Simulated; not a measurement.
Records of electronic-structure calculations.

```json
{"subject": "Simulated STM of Pt(111)-(√3×√3)R30°-Mn, top site", "lattice_ang": [[4.801, 0.0, 0.0], [2.4005, 4.1578, 0.0], [0.0, 0.0, 26.5941]], "atoms": [["Pt", 0.0, 0.0, 0.3196], ["Pt", 0.3333, 0.3333, 0.3196], ["Pt", 0.6667, 0.6667, 0.3196], ["Pt", 1.0, 0.6667, 0.4047], ["Pt", 0.3333, 0.0, 0.4047], ["Pt", 0.6667, 0.3333, 0.4047], ["Pt", 1.0, 0.344, 0.4929], ["Pt", 0.344, 0.656, 0.4929], ["Pt", 0.656, 0.0, 0.4929], ["Pt", 1.0, 1.0, 0.5708], ["Pt", 0.3333, 0.3333, 0.604], ["Pt", 0.6667, 0.6667, 0.604], ["Mn", 0.0, 1.0, 0.6592]], "method": "plane-wave DFT, PBE, built-in PAW; Tersoff-Hamann images (and 1 further level or step)", "program": "unnamed code", "settings_of_one_run": "cutoff 420 eV, 18×18×1 k-mesh, Fermi-Dirac occupations, smearing width 0.05 eV, collinear spin, surface Pt(111)-(√3×√3)R30°-Mn, top site, biases (-0.1, -0.5, -1, 0.1, 0.5, 1) V, heights (2.5, 4) Å, PAW set soft 2, starting moments on Mn, summing to 3.5 μB", "cost": "4 runs, 42 min in all on 4 threads of Arm Neoverse V1, shared host (the runs of this entry)", "notes": "The run is spin-polarised, with a total moment of 4.88 μB a cell (absolute 5.31). The program’s warnings: xc potential rough in thin density. Windows of 0.1 eV or less hold few states of the mesh, so their images are sensitive to sampling. The in-plane cell was held at the value typed in, not relaxed. Spin-orbit coupling is left out, which matters for the bands of elements this heavy.", "results": {"work_function": "3.30 eV", "filled_states_sample_bias_minus_0p1_v_setpoint_the_mean_density_at_2p5_a": "corrugation 1.0 Å, highest over Mn", "filled_states_sample_bias_minus_0p1_v_setpoint_the_mean_density_at_4_a": "corrugation 0.48 Å, highest over Mn", "filled_states_sample_bias_minus_0p5_v_setpoint_the_mean_density_at_2p5_a": "corrugation 0.77 Å, highest over Mn", "filled_states_sample_bias_minus_0p5_v_setpoint_the_mean_density_at_4_a": "corrugation 0.35 Å, highest over Mn", "filled_states_sample_bias_minus_1_v_setpoint_the_mean_density_at_2p5_a": "corrugation 0.76 Å, highest over Mn", "filled_states_sample_bias_minus_1_v_setpoint_the_mean_density_at_4_a": "corrugation 0.35 Å, highest over Mn", "empty_states_sample_bias_plus_0p1_v_setpoint_the_mean_density_at_2p5_a": "corrugation 0.88 Å, highest over Mn", "empty_states_sample_bias_plus_0p1_v_setpoint_the_mean_density_at_4_a": "corrugation 0.37 Å, highest over Mn", "empty_states_sample_bias_plus_0p5_v_setpoint_the_mean_density_at_2p5_a": "corrugation 0.93 Å, highest over Mn", "empty_states_sample_bias_plus_0p5_v_setpoint_the_mean_density_at_4_a": "corrugation 0.34 Å, highest over Mn", "empty_states_sample_bias_plus_1_v_setpoint_the_mean_density_at_2p5_a": "corrugation 1.2 Å, highest over Mn", "empty_states_sample_bias_plus_1_v_setpoint_the_mean_density_at_4_a": "corrugation 0.46 Å, highest over Mn"}}
```

[Logs are printed without paths, hosts, clocks, repeated set-up lines and the standing remarks that a program may print on its own settings, such as how far it seeks lower states.]

[Hosts, paths, dates, database ids (printed as entryN), source tags and the programs' standing remarks are cut or masked in the printed files.]
